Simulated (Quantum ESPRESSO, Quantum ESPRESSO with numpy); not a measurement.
# Sc2AsP (invented, CuAu-ordered zincblende type): polar coupling, polarons and model mobilities

Aim: how strongly do carriers in Sc2AsP (invented, CuAu-ordered zincblende type) couple to the lattice, and what mobility can be expected? The cell was relaxed beforehand at this level; its volume lies 26.8 % under that of the starting entry.

Main program and level: Quantum ESPRESSO 7.5; DFT PBEsol, scalar-relativistic, plane waves, GBRV ultrasoft pseudopotentials.

## Step 1: The structure

Symmetry: P-4m2, No. 115, tetragonal system. Conventional cell: a = 4.219 Å, b = 4.219 Å, c = 5.929 Å, α = 90.00°, β = 90.00°, γ = 90.00°. Nearest to P lie 4 Sc at 2.54 Å. Nearest to As lie 4 Sc at 2.61 Å. Nearest to Sc lie 2 P at 2.54 Å and 2 As at 2.61 Å. Farther neighbours are not listed.

## Step 2: Ground state

The self-consistent density of the unstrained cell, on which its band runs build.

File scf.in:

```
 &control
    calculation='scf',
    prefix='x',
    outdir='./tmp',
    pseudo_dir='./pseudo',
    tprnfor=.true.,
    tstress=.true.,
 /
 &system
    ibrav=0,
    nat=4,
    ntyp=3,
    ecutwfc=40.0,
    ecutrho=240.0,
    occupations='fixed',
    nbnd=18,
 /
 &electrons
    conv_thr=1.0d-12,
    mixing_beta=0.7,
    electron_maxstep=100,
 /
ATOMIC_SPECIES
 P      30.9738  P.upf
 As     74.9216  As.upf
 Sc     44.9559  Sc.upf
CELL_PARAMETERS angstrom
     4.218539363    0.000000000    0.000000000
     0.000000000    4.218539363    0.000000000
     0.000000000    0.000000000    5.928812734
ATOMIC_POSITIONS crystal
 P      0.000000000   0.000000000   0.000000000
 As     0.500000000   0.500000000   0.500000000
 Sc     0.000000000   0.500000000   0.240185600
 Sc     0.500000000   0.000000000   0.759814400
K_POINTS automatic
 6 6 4 0 0 0
```

Run with:

```sh
$ OMP_NUM_THREADS=1 mpirun -n 4 pw.x -nk 4 -in scf.in > scf.out
```

Output:

```text
Program PWSCF v.7.5

     This program is part of the open-source Quantum ESPRESSO suite
     for quantum simulation of materials; please cite
         "P. Giannozzi et al., J. Phys.:Condens. Matter 21 395502 (2009);
         "P. Giannozzi et al., J. Phys.:Condens. Matter 29 465901 (2017);
         "P. Giannozzi et al., J. Chem. Phys. 152 154105 (2020);
     in publications or presentations arising from this work. More details at

     Message from routine setup:
[...]
Total force =     0.000011     Total SCF correction =     0.000000

     Computing stress (Cartesian axis) and pressure

          total   stress  (Ry/bohr**3)                   (kbar)     P=       -0.66
  -0.00000448   0.00000000   0.00000000           -0.66        0.00        0.00
   0.00000000  -0.00000448   0.00000000            0.00       -0.66        0.00
   0.00000000   0.00000000  -0.00000449            0.00        0.00       -0.66

     Writing all to output data dir ./tmp/x.save/ :
     XML data file, charge density, pseudopotentials, collected wavefunctions

   JOB DONE.
[key lines of the parts left out:]
!    total energy              =    -244.20260315 Ry
convergence has been achieved in  19 iterations
```

Wall time 19 s (4 MPI ranks of Arm Neoverse V2, shared host); peak memory 0.11 GiB.

Numbers from this step:

```
free energy                  : -3322.5457 eV
energy per atom              : -830.6364 eV
volume per atom              : 26.38 Å³
pressure                     : -0.066 GPa
gap on the ground-state mesh : 1.347 eV
```

At this level the gap is 1.35 eV on the k-mesh of the self-consistent run, which can miss the band edges.

## Step 3: Curvature at the band edges

Central differences along 13 directions give the curvature at each extremum. Two step lengths are used, which the caption names.

File bands.in:

```
 &control
  verbosity = 'high'
    calculation='bands',
    prefix='x',
    outdir='./tmp',
    pseudo_dir='./pseudo',
 /
 &system
  nbnd = 26
    ibrav=0,
    nat=4,
    ntyp=3,
    ecutwfc=40.0,
    ecutrho=240.0,
    occupations='fixed',
 /
 &electrons
  diago_full_acc = .true.
  diago_thr_init = 1.0d-9
    conv_thr=1.0d-12,
    mixing_beta=0.7,
    electron_maxstep=100,
 /
ATOMIC_SPECIES
 P      30.9738  P.upf
 As     74.9216  As.upf
 Sc     44.9559  Sc.upf
CELL_PARAMETERS angstrom
     4.218539363    0.000000000    0.000000000
     0.000000000    4.218539363    0.000000000
     0.000000000    0.000000000    5.928812734
ATOMIC_POSITIONS crystal
 P      0.000000000   0.000000000   0.000000000
 As     0.500000000   0.500000000   0.500000000
 Sc     0.000000000   0.500000000   0.240185600
 Sc     0.500000000   0.000000000   0.759814400
K_POINTS crystal
 212
  -0.500000000 -0.500000000  0.000000000 1
  -0.473143944 -0.500000000  0.000000000 1
  -0.500000000 -0.473143944  0.000000000 1
  -0.500000000 -0.500000000  0.037743994 1
  -0.481009901 -0.481009901  0.000000000 1
  -0.481009901 -0.518990099  0.000000000 1
  -0.481009901 -0.500000000  0.026689034 1
  -0.481009901 -0.500000000 -0.026689034 1
      [... 204 more points cut here ...]
```

Run with:

```sh
$ OMP_NUM_THREADS=1 mpirun -n 4 pw.x -nk 4 -in bands.in > bands.out
```

Output:

```text
[banner, memory and clock lines left out]
Program PWSCF v.7.5

     Atomic positions and unit cell read from directory:
     ./tmp/x.save/

     Message from routine setup:
     using ibrav=0 with symmetry is DISCOURAGED, use correct ibrav instead

     G-vector sticks info

     bravais-lattice index     =            0
     lattice parameter (alat)  =       7.9719  a.u.
     unit-cell volume          =     712.0140 (a.u.)^3
     number of atoms/cell      =            4
     number of atomic types    =            3
     number of electrons       =        32.00
[...]
k =-0.4731-0.5000 0.0000 (  3064 PWs)   bands (ev):

[...]
k =-0.5000-0.4731 0.0000 (  3064 PWs)   bands (ev):

[...]
k =-0.5000-0.5000 0.0269 (  3048 PWs)   bands (ev):

[...]
8.5640   8.6754

     [... levels at further points cut ...]
          k =-0.4690-0.5310-0.0310 (  3079 PWs)   bands (ev):

[...]
-3.4789  -2.9391   2.6853   2.6912   4.7853   4.8141   4.8340   4.8399
     6.2349   6.4222   7.8918   7.9542   8.2373   8.2766   8.3877   8.5800
     8.5953   8.7216

     XML data file, pseudopotentials, collected wavefunctions
```

Wall time 69 s (4 MPI ranks); peak memory 0.09 GiB; 4.6 min of CPU time.

This step gave:

```yaml
gap: 1.347 eV
least_direct_gap_at_the_extrema: 1.376 eV
```

Principal masses from central differences at 0.008 and 0.03 1/Å; none where several bands meet, where no mass tensor could be fitted or where the gap at the point is too small for a parabola; 0.04 and 0.08 1/Å away from Γ, extrapolated to zero step, since the plane-wave count jumps with k. Band extrema:

```tsv
band	point	k1	k2	k3	valleys in the zone	degeneracy	E - E_VBM (eV)	direct gap there (eV)	m1 (m_e)	m2 (m_e)	m3 (m_e)	DOS mass of one valley (m_e)	conductivity mass (m_e)	non-parabolicity (1/eV)
conduction	M	-0.5	-0.5	0	1	1	1.347	1.376	2.12	2.12	2.85	2.34	2.32	-
conduction	Γ	0	0	0	1	1	1.446	1.446	1.79	3.23	3.23	2.65	2.55	-
valence	Γ	0	0	0	1	2	0	1.446	-	-	-	-	-	-
valence	M	-0.5	-0.5	0	1	1	-0.0287	1.376	1.43	1.43	2.59	1.75	1.68	-
```

The refined gap is 1.347 eV, within a few meV of the value on the ground-state mesh.

## Step 4: Deformation potentials

Levels of different cells share no zero. Differences between bands need none; single edges are taken against the potential at the nuclei and a deep semicore band.

This step: DFT PBEsol, scalar-relativistic, plane waves, GBRV ultrasoft pseudopotentials (Quantum ESPRESSO with numpy post-processing).

This step gave:

```yaml
modulus_for_uniform_scaling_voigt: 63.2 GPa
conduction_volume_potential: 4.386 eV, from the deepest semicore band
valence_volume_potential: 3.395 eV, from the deepest semicore band
longitudinal_constants: 74.8, 74.8, 65.4 GPa, along x, y and z of the run's Cartesian frame, ions relaxed
effective_acoustic_potentials: 4.6, 5.21 eV, electrons and holes, as the scattering model takes them: the volume part, with a shear part where a uniaxial potential or b and d were obtained; below cubic symmetry the r.m.s. over the strain directions that were run, each counted once
bulk_modulus: 63 GPa
volume_deformation_potential_of_the_gap: 0.991 eV, dE_gap/dlnV
pressure_coefficient_of_the_gap: -9.3 meV/GPa
```

Central differences at +-0.01; hydro per unit volume strain; mean over a degenerate set; potential at the nuclei: smooth potential under a Gaussian of 0.2 Å, mean over atoms; neither reference gives absolute potentials. Deformation, by row:

```tsv
strain	band	point	kx (Å⁻¹)	ky (Å⁻¹)	kz (Å⁻¹)	dE/d(strain), from the electrostatic potential at the nuclei (eV)	the same from the deepest semicore band (eV)	lowest branch less the mean (eV)	highest branch less the mean (eV)
hydro	conduction	M	-0.745	-0.745	0	3.715	4.386	-	-
hydro	conduction	Γ	0	0	0	3.64	4.311	-	-
hydro	valence	Γ	0	0	0	2.724	3.395	0	0
xx	conduction	M	-0.745	-0.745	0	3.378	4.052	-	-
xx	conduction	Γ	0	0	0	4.482	5.156	-	-
xx	valence	Γ	0	0	0	1.368	2.042	-3.601	3.601
zz	conduction	M	-0.745	-0.745	0	4.41	5.089	-	-
zz	conduction	Γ	0	0	0	1.963	2.641	-	-
zz	valence	Γ	0	0	0	5.417	6.095	0	0
```

One per cent more volume, by uniform scaling, moves the gap of 1.35 eV by +10 meV.

## Step 5: Linear response at Γ

The response to fields and displacements at Γ gives ε∞, the Born charges and the optical modes.

This step: DFT PBEsol, scalar-relativistic, plane waves, GBRV ultrasoft pseudopotentials (Quantum ESPRESSO 7.5).

File ph.in:

```
phonons
 &inputph
    prefix='x',
    outdir='./tmp',
    fildyn='g.dyn',
    tr2_ph=1.0d-16,
    epsil=.true.,
 /
0.000000000 0.000000000 0.000000000
```

scf.in is that of step 2.

Run with:

```sh
$ OMP_NUM_THREADS=1 mpirun -n 4 ph.x -nk 4 -in ph.in > ph.out
```

Output:

```text
[banner, memory and clock lines left out]
Program PHONON v.7.5

     ./tmp/x.save/

     IMPORTANT: XC functional enforced from input :
     Exchange-correlation= PBESOL
                           (   1   4  10   8   0   0   0)
     Any further DFT definition will be discarded
     Please, verify this is what you really want

     G-vector sticks info

     Check: negative core charge=   -0.000002
     Reading collected, re-writing distributed wavefunctions in ./tmp/

     Number and degeneracy of irreps per q-point
       N         xq(1)         xq(2)         xq(3)   N irreps
[...]
**************************************************************************

     Mode symmetry, D_2d (-42m) point group:

     freq (   1-   1) =        -15.4  [cm-1]   --> B_2  X_3  W_2   I+R
     freq (   2-   3) =        -13.9  [cm-1]   --> E    X_5  W_3   I+R
     freq (   4-   5) =         74.0  [cm-1]   --> E    X_5  W_3   I+R
     freq (   6-   6) =        215.7  [cm-1]   --> B_2  X_3  W_2   I+R
     freq (   7-   8) =        245.1  [cm-1]   --> E    X_5  W_3   I+R
     freq (   9-   9) =        259.1  [cm-1]   --> A_1  X_1  W_1   R
     freq (  10-  10) =        302.8  [cm-1]   --> B_2  X_3  W_2   I+R
     freq (  11-  12) =        312.6  [cm-1]   --> E    X_5  W_3   I+R
```

Wall time 9.7 min (4 MPI ranks); peak memory 0.16 GiB.

ε∞:

```
8.65 0.00 0.00
0.00 8.65 0.00
0.00 0.00 8.72
```

Born charge (rows field, columns displacement), before the sum rule (e), principal values of the symmetric part by kind of site:

```tsv
atom	atoms with these values	low	middle	high	mean
P1	1	-3.02	-3.02	-2.90	-2.98
As2	1	-2.95	-2.83	-2.83	-2.87
Sc3	2	2.85	2.92	3.00	2.93
```

In full for As2:

```
-2.83  0.00  0.00
 0.00 -2.83  0.00
 0.00  0.00 -2.95
```

Normalised displacements of the dynamical-matrix file; no sum rule. The modes at Γ (shares of kinetic energy by element, %) (negative means imaginary):

```tsv
mode	frequency (cm⁻¹)	symmetry	P %	As %	Sc %
1	-15.4	B_2 X_3 W_2 I+R	16	39	46
2	-13.9	E X_5 W_3 I+R	15	40	45
3	-13.9	E X_5 W_3 I+R	15	40	45
4	74.0	E X_5 W_3 I+R	26	27	47
5	74.0	E X_5 W_3 I+R	26	27	47
6	215.7	B_2 X_3 W_2 I+R	18	60	22
7	245.1	E X_5 W_3 I+R	0	33	67
8	245.1	E X_5 W_3 I+R	0	33	67
9	259.1	A_1 X_1 W_1 R	0	0	100
10	302.8	B_2 X_3 W_2 I+R	66	1	33
11	312.6	E X_5 W_3 I+R	59	0	41
12	312.6	E X_5 W_3 I+R	59	0	41
```

Displacements in mode 1 (-15.4 cm⁻¹), the largest set to 1:
```
P1   0.00  0.00 -1.00
As2  0.00  0.00 -1.00
Sc3  0.00  0.00 -0.99
Sc4  0.00  0.00 -0.99
```

Displacements in mode 9 (259.1 cm⁻¹), the largest set to 1:
```
P1   0.00  0.00  0.00
As2  0.00  0.00  0.00
Sc3  0.00  0.00  1.00
Sc4  0.00  0.00 -1.00
```

The three lowest modes stand at up to 15 cm⁻¹ in size, where pure translations would give zero.

## Step 6: dynmat.x

The dynamical matrix is diagonalised with the sum rule, and the modes' dipoles give the ionic part of the static constant.

File dynmat.in:

```
 &input
    fildyn='g.dyn',
    asr='simple',
    fileig='dynmat.eig',
    lperm=.true.,
 /
```

Run with:

```sh
$ dynmat.x -in dynmat.in > dynmat.out
```

Output:

```text
[banner, memory and clock lines left out]
Program DYNMAT v.7.5

     Reading Dynamical Matrix from file g.dyn
     ...Force constants read
     ...epsilon and Z* read
     A direction for q was not specified:TO-LO splitting will be absent

     Polarizability (A^3 units)
     multiply by 0.281051 for Clausius-Mossotti correction
        64.229645    0.000000    0.000000
         0.000000   64.229645    0.000000
         0.000000    0.000000   64.842970

     IR activities are in (D/A)^2/amu units

# mode   [cm-1]    [THz]      IR
    1     -0.00   -0.0000    0.0000
[...]
freq (    8) =       7.355406 [THz] =     245.349936 [cm-1]
[...]
freq (    9) =       7.768876 [THz] =     259.141814 [cm-1]
[...]
freq (   10) =       9.090320 [THz] =     303.220448 [cm-1]
[...]
freq (   11) =       9.378495 [THz] =     312.832920 [cm-1]
[...]
freq (   12) =       9.378495 [THz] =     312.832920 [cm-1]
[...]
( -0.083537   0.000000    -0.089289   0.000000     0.000000   0.000000   )
 ( -0.554962   0.000000    -0.013441   0.000000     0.000000   0.000000   )
 **************************************************************************
```

Run time: 0.47 s. Hardware: 1 thread; peak memory 0.16 GiB.

Unit eigenvectors of the mass-weighted matrix after the sum rule; no LO-TO term. Modes at Γ, with each element's share of the kinetic energy:

```tsv
mode	frequency (cm⁻¹)	symmetry	P %	As %	Sc %
1	0.0	B_2 X_3 W_2 I+R	16	38	46
2	0.0	E X_5 W_3 I+R	16	38	46
3	0.0	E X_5 W_3 I+R	16	38	46
4	75.1	E X_5 W_3 I+R	25	28	47
5	75.1	E X_5 W_3 I+R	25	28	47
6	216.5	B_2 X_3 W_2 I+R	18	61	22
7	245.4	E X_5 W_3 I+R	0	33	67
8	245.4	E X_5 W_3 I+R	0	33	67
9	259.1	A_1 X_1 W_1 R	0	0	100
10	303.2	B_2 X_3 W_2 I+R	66	1	33
11	312.8	E X_5 W_3 I+R	59	0	41
12	312.8	E X_5 W_3 I+R	59	0	41
```

Displacements in mode 5 (75.1 cm⁻¹), the largest set to 1:
```
P1  -0.21  1.00  0.00
As2  0.15 -0.68  0.00
Sc3  0.12  0.99  0.00
Sc4 -0.21 -0.55  0.00
```

Displacements in mode 9 (259.1 cm⁻¹), the largest set to 1:
```
P1   0.00  0.00  0.00
As2  0.00  0.00  0.00
Sc3  0.00  0.00  1.00
Sc4  0.00  0.00 -1.00
```

Each mode apart, no LO-TO term. Lines of the infrared spectrum (strongest = 100):

```tsv
position (cm⁻¹)	lines merged	label	IR intensity, relative
75	2	E X_5 W_3 I+R	0.1
217	1	B_2 X_3 W_2 I+R	9.5
245	2	E X_5 W_3 I+R	35
259	1	A_1 X_1 W_1 R	0.0
303	1	B_2 X_3 W_2 I+R	56
313	2	E X_5 W_3 I+R	100
```

ε₀ (ions relaxed, fixed cell):

```
13.05  0.00  0.00
 0.00 13.05  0.00
 0.00  0.00 13.15
```

The highest mode in this list at Γ, 312.8 cm⁻¹, has its largest share on P (59 % of the kinetic energy). The strongest infrared line lies at 313 cm⁻¹ (E X_5 W_3 I+R), followed by 303 (B_2 X_3 W_2 I+R) and 245 (E X_5 W_3 I+R).

## Step 7: Zone-centre modes with the field of longitudinal waves

File dynmat.in:

```
 &input
    fildyn='g.dyn',
    asr='simple',
    fileig='dynmat.eig',
    q(1)=1.0,
    q(2)=0.0,
    q(3)=0.0,
 /
```

Run with:

```sh
$ dynmat.x -in dynmat.in > dynmat.out
```

Output:

```text
[banner, memory and clock lines left out]
Program DYNMAT v.7.5

     Reading Dynamical Matrix from file g.dyn
     ...Force constants read
     ...epsilon and Z* read

     Polarizability (A^3 units)
     multiply by 0.281051 for Clausius-Mossotti correction
        64.229645    0.000000    0.000000
         0.000000   64.229645    0.000000
         0.000000    0.000000   64.842970

     IR activities are in (D/A)^2/amu units

# mode   [cm-1]    [THz]      IR
    1     -0.00   -0.0000    0.0000
    2      0.00    0.0000    0.0000
    3      0.00    0.0000    0.0000
[...]
freq (    8) =       7.684265 [THz] =     256.319477 [cm-1]
[...]
freq (    9) =       7.768876 [THz] =     259.141814 [cm-1]
[...]
freq (   10) =       9.090320 [THz] =     303.220448 [cm-1]
[...]
freq (   11) =       9.378495 [THz] =     312.832920 [cm-1]
[...]
freq (   12) =      10.998813 [THz] =     366.880899 [cm-1]
[...]
(  0.284996   0.000000    -0.000000   0.000000    -0.000000   0.000000   )
 (  0.528553   0.000000     0.000000   0.000000    -0.000000   0.000000   )
 **************************************************************************
```

Wall time 0.47 s (1 thread); peak memory 0.16 GiB.

(Continued in part 2 of 2.)

[Launcher and loader lines and one remark on files are left out of these logs.]

[Logs are printed without paths, hosts, clocks, repeated set-up lines and the standing remarks that a program may print on its own settings, such as how far it seeks lower states.]

[Hosts, paths, dates, database ids (printed as entryN), source tags and the programs' standing remarks are cut or masked in the printed files.]
